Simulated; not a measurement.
## Vibrations at V_Al-H2 in AlAs (F-43m)

Aim: the vibrational modes that V_Al-H2 brings to AlAs (F-43m) at charge −1. Model: a cell of 64 host atoms with 1 Al taken out and 2 H put in, relaxed beforehand.

Program: an electronic-structure code. Level of theory: plane-wave PAW DFT, PBE; finite-displacement force constants among the atoms nearest to a defect, the others at rest. Results are calculated unless marked as measured.

## 1. Set-up

The cell holds 65 atoms: 31 Al, 32 As and 2 H. Cell: a = 11.456 Å, b = 11.456 Å, c = 11.456 Å, α = 90.0°, β = 90.0°, γ = 90.0°. It derives from AlAs (space group F-43m). Nearest the centre at fractional (0.500, 0.500, 0.500): H65 at 1.22 Å, H64 at 1.23 Å, As53 at 2.29 Å, As46 at 2.29 Å, As31 at 2.73 Å, As8 at 2.74 Å, Al59 at 3.96 Å, Al58 at 3.96 Å. The cell carries charge −1.

The cell's shortest repeat is 11.5 Å.

## 2. Vibrational modes, charge −1

Displacing only the atoms next to the defect is far cheaper than the whole cell and serves for modes that stay there; each atom costs up to six self-consistent solves.

The 6 atoms nearest to the defect's starting centre are displaced in turn, the others stay at rest.

File phon.qm1/input.yaml:

```yaml
crystal:
  lattice:
    - [11.45576723, 0.0, 0.0]
    - [0.0, 0.0, -11.45576723]
    - [0.0, 11.45576723, 0.0]
  atoms:
    - { symbol: Al, position: [0.00106474815, -0.00033426953, -0.00018658048] }
    - { symbol: Al, position: [-0.00059595067, 0.25125730243, 0.25140711769] }
    - { symbol: Al, position: [0.25185267777, -0.00111314539, 0.25013491821] }
    - { symbol: Al, position: [0.25186909392, 0.24999153488, -0.00089143234] }
    - { symbol: As, position: [0.12429862501, 0.12298650049, 0.3745239944] }
    - { symbol: As, position: [0.12433236422, 0.37441318906, 0.12319798074] }
    - { symbol: As, position: [0.37589218803, 0.12330365374, 0.12349607282] }
    - { symbol: As, position: [0.36354425993, 0.36119060171, 0.36136583973] }
    - { symbol: Al, position: [-0.0016798283, -0.00034626882, 0.49980592085] }
    - { symbol: Al, position: [0.00021370465, 0.24929379101, 0.75020401186] }
    - { symbol: Al, position: [0.25185175079, 0.00044641136, 0.74948852187] }
    - { symbol: Al, position: [0.24847320864, 0.24426623621, 0.50287398944] }
    - { symbol: As, position: [0.12635801845, 0.12466477777, 0.87485748966] }
    - { symbol: As, position: [0.12622205929, 0.37446219923, 0.62498762165] }
    - { symbol: As, position: [0.37882923903, 0.12502612868, 0.62686991087] }
    - { symbol: As, position: [0.37883508279, 0.37258736307, 0.87447073045] }
    - { symbol: Al, position: [-0.00164887297, 0.49966102924, -0.00018729435] }
    - { symbol: Al, position: [0.00021861132, 0.75003174324, 0.24942256742] }
    - { symbol: Al, position: [0.24851807519, 0.50278215551, 0.24447750881] }
    - { symbol: Al, position: [0.25187539918, 0.74933073549, 0.0005288444] }
    - { symbol: As, position: [0.12622325041, 0.62486456778, 0.37464545403] }
    - { symbol: As, position: [0.12636072002, 0.87466547154, 0.12477146264] }
    - { symbol: As, position: [0.37884518138, 0.62673497599, 0.12515839354] }
    - { symbol: As, position: [0.3788214238, 0.87429886522, 0.3727594499] }
    - { symbol: Al, position: [-0.00063039277, 0.49966460402, 0.4998191162] }
    - { symbol: Al, position: [-0.00059559158, 0.74807361373, 0.74822713741] }
    - { symbol: Al, position: [0.2485138523, 0.49654869457, 0.75515416585] }
    - { symbol: Al, position: [0.24847330818, 0.75505937938, 0.49675621488] }
    - { symbol: As, position: [0.12433517088, 0.62491714149, 0.87643688592] }
    - { symbol: As, position: [0.12430019592, 0.87633960683, 0.62510531301] }
    - { symbol: As, position: [0.3635508512, 0.63812934539, 0.63825386398] }
    - { symbol: As, position: [0.37588082893, 0.87602919077, 0.8761388399] }
    - { symbol: Al, position: [0.50228659479, -0.00033978577, -0.00018309894] }
    - { symbol: Al, position: [0.50532656128, 0.24540754708, 0.24557887357] }
    - { symbol: Al, position: [0.75164197301, -0.00036594293, 0.25029409764] }
    - { symbol: Al, position: [0.75165004044, 0.25011558134, -0.00024241718] }
    - { symbol: As, position: [0.62836678562, 0.12547406322, 0.37665888195] }
    - { symbol: As, position: [0.62836291451, 0.37647090497, 0.12561153227] }
    - { symbol: As, position: [0.87668803718, 0.1251071035, 0.12525920167] }
    - { symbol: As, position: [0.87389009053, 0.37547713345, 0.37564947573] }
    - { symbol: Al, position: [0.50165624586, -0.00034315305, 0.4998146752] }
    - { symbol: Al, position: [0.51053739638, 0.2534772997, 0.74600240947] }
    - { symbol: Al, position: [0.75164724189, -0.00030004495, 0.74933491573] }
    - { symbol: Al, position: [0.7461340761, 0.25626928414, 0.507489728] }
    - { symbol: As, position: [0.62691113543, 0.12385394555, 0.87559646348] }
    - { symbol: As, position: [0.6148498735, 0.38373286515, 0.61577136974] }
    - { symbol: As, position: [0.87547430091, 0.12554554805, 0.62437754675] }
    - { symbol: As, position: [0.87546446766, 0.37511139656, 0.87392741895] }
    - { symbol: Al, position: [0.50168834742, 0.49966276597, -0.00019337122] }
    - { symbol: Al, position: [0.51053457899, 0.74584416883, 0.25363732149] }
    - { symbol: Al, position: [0.74612488354, 0.50728815554, 0.25641921865] }
    - { symbol: Al, position: [0.75165125322, 0.74920975949, -0.00012393345] }
    - { symbol: As, position: [0.61484821743, 0.61558857475, 0.38386586429] }
    - { symbol: As, position: [0.62690877313, 0.87547105315, 0.1240424682] }
    - { symbol: As, position: [0.87546659238, 0.62420992704, 0.12570158866] }
    - { symbol: As, position: [0.87546296091, 0.87376868155, 0.37524381696] }
    - { symbol: Al, position: [0.50531009124, 0.75392930622, 0.75406376223] }
    - { symbol: Al, position: [0.74612714081, 0.4920386603, 0.74321212193] }
    - { symbol: Al, position: [0.74612629203, 0.74305406803, 0.4921485216] }
    - { symbol: As, position: [0.62836358872, 0.62286281605, 0.87401558616] }
    - { symbol: As, position: [0.62836311284, 0.87385264763, 0.62297920491] }
    - { symbol: As, position: [0.87389251569, 0.62385351407, 0.62398550492] }
    - { symbol: As, position: [0.87668645485, 0.87422200434, 0.87437173132] }
    - { symbol: H, position: [0.4442209291, 0.43527052184, 0.43562216522] }
    - { symbol: H, position: [0.44427816078, 0.5640796946, 0.56402402448] }
  host:
    repeats: [2, 2, 2]
    atoms:
      - { symbol: Al, position: [0.0, 0.0, 0.0] }
      - { symbol: Al, position: [0.0, 0.5, 0.5] }
      # ... 6 more atoms of the perfect host
total_charge: -1
basis:
  ecutwfc: 420
  xc_grid: 2
hamiltonian:
  xc: pbe
kpoints:
  mp_grid: { grid: [1, 1, 1] }
scf:
  occupations: { method: fermi_dirac, width: 0.01 }
  max_iter: 60
output: {}
checkpoint:
  read: "../qm1.relax_smeared.run"
  write: "../phon.qm1.run"
  compress: false
  write_wavefunctions: false
  write_every: 100000
phonons:
  supercell: [1, 1, 1]
  displaced_sites: [7, 30, 45, 52, 63, 64]
```

The run is started by

```bash
> dft run input.yaml --threads 4 --pin off --max-ram 7536MiB --backend cpu --events-out ev --progress --plain --runs-dir out
```

Numbers of over 12 decimals in the logs are rounded to 6 here.

Log:

```text
[... repeated set-up lines and file paths are left out, and long positions are rounded to six places ...]
Engine: dft, aarch64-unknown-linux-gnu
Pseudopotentials: kind: paw
Pseudopotential: Al, paw, valence charge 3, recommended cutoff 420 eV (normal), Al.paw
Pseudopotential: As, paw, valence charge 15, recommended cutoff 420 eV (normal), As.paw
Pseudopotential: H, paw, valence charge 1, recommended cutoff 420 eV (normal), H.paw
Functional definition: PBE
  parameter kappa = 0.804
  parameter beta = 0.066725
  exchange = pbe_x(kappa = kappa, mu = beta*pi^2/3)
  correlation = pbe_c(beta = beta)
Crystal: 65 atoms, lattice volume = 1503.393 Å³
Basis set: ecut = 420 eV, 29423 PW (Γ), exchange–correlation on 160×160×160 points (8 copies of the dense FFT grid, shifted against one another)
Bands: 353, of which v1, the nominal top of the filled ones, is band 288 counted from 1 (287 counted from 0)
Symmetry: 1 space group operations
k-points: 1
Non-local potential: Al, projectors of the file, l = 0: 2, l = 1: 2, l = 2: 1
Non-local potential: As, projectors of the file, l = 0: 2, l = 1: 2, l = 2: 3, l = 3: 1
Non-local potential: H, projectors of the file, l = 0: 2, l = 1: 1
PAW form: soft (Blöchl's): semilocal exchange-correlation on the pseudo side does not see the compensation charge
PAW one-centre angular grid: Al, 110 points (default); XC on 64 Gauss nodes
PAW one-centre angular grid: As, 590 points (default); XC on 64 Gauss nodes
PAW one-centre angular grid: H, 110 points (default); XC on 64 Gauss nodes
Initial density: read from a saved state, or passed on in memory by an earlier SCF of this step, an earlier step, the calling program or the single point that the run made first
Initial wavefunctions: those read from a saved state, or passed on in memory by an earlier step or the calling program
Functional: x = pbe(κ = 0.804, μ = 0.219515), c = pbe(β = 0.066725)
iter 1 solved again at ethr=2.62e-12 eV; its pass at ethr=3.10e-3 eV (dr2=1.51e-8 eV) is discarded
SCF iter   1: F=—  HF=-172109.206955 eV  |F-HF|=—  |Δ(HF+E_count)|=         —  Δρ=8.54e-7  dr2=1.51e-8  ethr=2.62e-12  ⟨swp⟩=3.0  Hψ=987  notcnv=0
preconditioner: auto → Resta (q_TF=auto, 2.325 Å⁻¹)  ε∞=4.4  [insulator: Δε(μ)=1.097 eV  Ē_g=8.350 eV  σ=0.010 eV  W_gap=1.00  n_scr=304 (ndim 8)  ℏωp=15.3 eV  f_vac=0.012  D(μ)=0.00/eV (n_scr^D=0)  ε∞_Penn≈4.4]
SCF iter   2: F=—  HF=-172109.206955 eV  |F-HF|=—  |Δ(HF+E_count)|=   1.40e-9  Δρ=5.32e-7  dr2=5.71e-9  ethr=2.62e-12  ⟨swp⟩=2.0  Hψ=641  notcnv=0
SCF iter   3: F=—  HF=-172109.206955 eV  |F-HF|=—  |Δ(HF+E_count)|=   4.22e-9  Δρ=3.20e-7  dr2=2.28e-9  ethr=1.00e-12  ⟨swp⟩=2.0  Hψ=476  notcnv=0
SCF iter   4: F=-172109.206955 eV  HF=-172109.206955 eV  |F-HF|=5.82e-11  |Δ(HF+E_count)|=   2.82e-9  Δρ=4.15e-8  dr2=3.04e-11  ethr=1.00e-12  ⟨swp⟩=3.0  Hψ=1197  notcnv=0
SCF 1 converged in 4 iterations: F = -172109.206955 eV  dr2 = 3.04e-11
[...]
SCF 2 converged in 8 iterations: F = -172109.206909 eV  dr2 = 9.55e-13
[...]
SCF 3 converged in 7 iterations: F = -172109.206910 eV  dr2 = 1.15e-12
[...]
SCF 4 converged in 8 iterations: F = -172109.206916 eV  dr2 = 1.06e-12
[...]
SCF 5 converged in 7 iterations: F = -172109.206908 eV  dr2 = 1.12e-12
[...]
SCF 6 converged in 8 iterations: F = -172109.206908 eV  dr2 = 1.02e-12
[...]
SCF 7 converged in 6 iterations: F = -172109.206916 eV  dr2 = 5.89e-12
[...]
SCF 8 converged in 8 iterations: F = -172109.206910 eV  dr2 = 9.54e-13
[...]
SCF 9 converged in 7 iterations: F = -172109.206910 eV  dr2 = 1.25e-12
[...]
SCF 10 converged in 8 iterations: F = -172109.206911 eV  dr2 = 1.03e-12
[...]
SCF 11 converged in 7 iterations: F = -172109.206913 eV  dr2 = 1.01e-12
[...]
SCF 12 converged in 8 iterations: F = -172109.206914 eV  dr2 = 1.05e-12
[...]
SCF 13 converged in 7 iterations: F = -172109.206910 eV  dr2 = 1.10e-12
[...]
SCF 14 converged in 8 iterations: F = -172109.206933 eV  dr2 = 1.05e-12
[...]
SCF 33 converged in 7 iterations: F = -172109.206927 eV  dr2 = 1.25e-12
[...]
SCF 34 converged in 8 iterations: F = -172109.206930 eV  dr2 = 9.61e-13
[...]
SCF 35 converged in 7 iterations: F = -172109.206927 eV  dr2 = 1.50e-12
[...]
SCF 36 converged in 8 iterations: F = -172109.206929 eV  dr2 = 9.66e-13
[...]
SCF 37 converged in 7 iterations: F = -172109.206928 eV  dr2 = 1.50e-12
SCF converged after 4 iterations
Free energy (F): -172109.206955 eV
Harris-Foulkes:  -172109.206955 eV  (|F-HF|=5.82e-11)
Internal energy: -172109.206955 eV  (E = F + TS)
E sigma→0 (E₀):  -172109.206955 eV
Fermi energy:    6.825575 eV
--- Per-component energies (eV) ---
  E_band       = -8741.087127
  E_kinetic    = 4052.360613
  E_local      = -68688.357073  (includes V_loc(G=0)·N_el)
  E_nonlocal   = -21129.194951
  E_hartree    = 36600.963516
  E_xc         = -3784.788300
  E_vxc        = -3458.333322  (∫ρ·V_xc dr)
  E_paw        = -73233.594170  (= ΣΔE_a)
  E_vpaw       = 7280.512979  (= ΣTr[D̂ρ^β])
  E_aug_tail   = -0.002107  (compensation charges beyond the density's cutoff)
  E_ewald      = -45926.594484
  E_smearing   = -0.000000  (= −TS)
  E_closure    = 0.000000  (closes the sum)
  E_deformation_potential = -12.365993  (in the stress; not in F)
  Σ components = -172109.206955   (vs F -172109.206955, Δ=0.00e0)
--- Forces (eV/Å), atoms counted from 1 ---
  atom   1  Al     0.00034331     0.00010567     0.00018339
  atom   2  Al    -0.00031332    -0.00028235     0.00005558
  [... 5 atoms left out ...]
  atom   8  As    -0.00017651     0.00156966    -0.00169965
  [... 22 atoms left out ...]
  atom  31  As    -0.00003778    -0.00031739     0.00092380
  [... 12 atoms left out ...]
  atom  44  Al    -0.00036535     0.00013791    -0.00013649
  [... 1 atom left out ...]
  atom  46  As     0.00058032    -0.00064288    -0.00002372
  [... 4 atoms left out ...]
  atom  51  Al     0.00055347    -0.00054094    -0.00082737
  [... 1 atom left out ...]
  atom  53  As     0.00045149     0.00057745     0.00017964
  [... 4 atoms left out ...]
  atom  58  Al     0.00038993     0.00055022     0.00072241
  atom  59  Al    -0.00014498    -0.00016956     0.00001146
  [... 4 atoms left out ...]
  atom  64  H     -0.00035060    -0.00072175     0.00005363
  atom  65  H     -0.00069339     0.00034652     0.00041055
  max |Σ_I F_I| component: 1.06e-6 eV/Å
--- Band table (eV) ---
  k-point 0: bands = ["-28.8008", "-28.8006", "-28.7570", "-28.7570", [... 345 left out ...] "11.4307", "11.4463", "11.4570", "11.4646"]
--- Phonons: 36 displaced members + reference (amplitude 0.0025 Å, Σ member SCF iterations 267) ---
  symmetry images taken by strict's conditions (phonons.symmetry_images: auto; settled by no image being taken that strict refuses)
  force constants formed among 6 of 65 sites (As 7, As 30, As 45, As 52, H 63, H 64); the other 59 at rest. The modes move the named sites alone.
  the frequencies, the zero-point energy and the sums are of the block with the acoustic sum rule laid on its rows. Row sums over every site: 4.2e-5 eV/Å² at the most
  transpose residual: 2.5e-5 eV/Å²
  largest component of a force at the reference: 1.7e-3 eV/Å on a named site, 1.8e-3 eV/Å on a site at rest
  frequencies among the named sites at Γ of the cell (cm⁻¹): 123.31 127.12 135.23 144.02 183.34 184.85 185.62 188.34 189.32 191.41 191.58 195.05 471.90 490.20 539.15 570.24 2131.81 2139.63
  unstable modes among the named sites: 0
  frequencies as built, with no sum rule (cm⁻¹): 123.31 127.13 135.23 144.03 183.34 184.85 185.62 188.34 189.32 191.41 191.58 195.05 471.90 490.19 539.15 570.24 2131.81 2139.63
  zero-point energy: 0.519626 eV/cell   skipped modes (ω ≤ 0): 0
  not written: the harmonic force-constant file, the file of eigenvectors (these modes' are written with the force constants), the density of states and the dispersion, which are of every site
```

The job ended after 13 min (4 threads of Arm Neoverse N1, shared host; peak memory 1.9 GiB).

In the SCF lines HF is the Harris–Foulkes energy and dr2 the Hartree energy of the density residual, in eV; the loop may stop once dr2 is under the threshold and the program's other checks hold. Hψ counts applications of the Hamiltonian.

Frequencies (cm⁻¹): 123, 127, 135, 144, 183, 185, 186, 188, 189, 191, 192, 195, 472, 490, 539, 570, 2132, 2140.

The highest modes, neighbours within 0.3 cm⁻¹ together, with the atoms that hold the largest share of the mass-weighted motion:

| mode (cm⁻¹) | modes | mostly on | share |
| --- | --- | --- | --- |
| 2140 | 1 | 2 H atoms | 0.99 |
| 2132 | 1 | 2 H atoms | 0.99 |
| 570 | 1 | 2 H atoms | 0.99 |
| 539 | 1 | 2 H atoms | 0.98 |
| 490 | 1 | 2 H atoms | 0.97 |
| 472 | 1 | 2 H atoms | 0.97 |
| 195 | 1 | 2 As atoms | 1.00 |
| 191 | 2 | 4 As atoms | 1.00 |
| 189 | 1 | 2 As atoms | 0.98 |
| 188 | 1 | 4 As atoms | 0.99 |
| 186 | 1 | 4 As atoms | 0.98 |

Displacements in the mode at 2140 cm⁻¹, the longest set to 1:

| atom | x | y | z |
| --- | --- | --- | --- |
| H64 | 0.59 | 0.57 | -0.57 |
| H65 | 0.59 | -0.57 | 0.57 |

## 3. Summary of results

```yaml
atoms_displaced: 6
highest_modes: 2140, 2132, 570, 539 cm⁻¹
highest_mode_lies_on: 2 H atoms, share 0.99
```

The highest mode among the displaced atoms lies at 2140 cm⁻¹, with a share of 0.99 on 2 H atoms. More than 3 % above the host's highest zone-centre mode (382 cm⁻¹, from a linear-response run of the host's unit cell, which may be at another functional or a lower cutoff, so it is good to some per cent) lie 2140 cm⁻¹ (2 H atoms), 2132 cm⁻¹ (2 H atoms), 570 cm⁻¹ (2 H atoms), 539 cm⁻¹ (2 H atoms), 490 cm⁻¹ (2 H atoms), 472 cm⁻¹ (2 H atoms). A mode above the host's spectrum can't spread into the crystal, and holding atoms can only lower the highest mode, so that one is local unless the host has higher modes off the zone centre. In the relaxed cell the nearest neighbours of H64 are As8 at 1.52 Å, H65 at 2.08 Å and As46 at 2.90 Å. The highest mode is shared by several hydrogen atoms, so no shift for one replaced atom is given for it. Limits: harmonic modes at zero temperature, the far atoms held, one cell of 65 atoms sampled at the zone centre, and PBE's own bond lengths, which move frequencies by a few per cent.

[Logs are printed without paths, hosts, clocks, repeated set-up lines and the standing remarks that a program may print on its own settings, such as how far it seeks lower states.]

[Hosts, paths, dates, database ids (printed as entryN), source tags and the programs' standing remarks are cut or masked in the printed files.]

[For some hosts the program warned that the k-mesh of the response run may be too coarse for force constants and the static dielectric constant; such warnings are not shown here.]
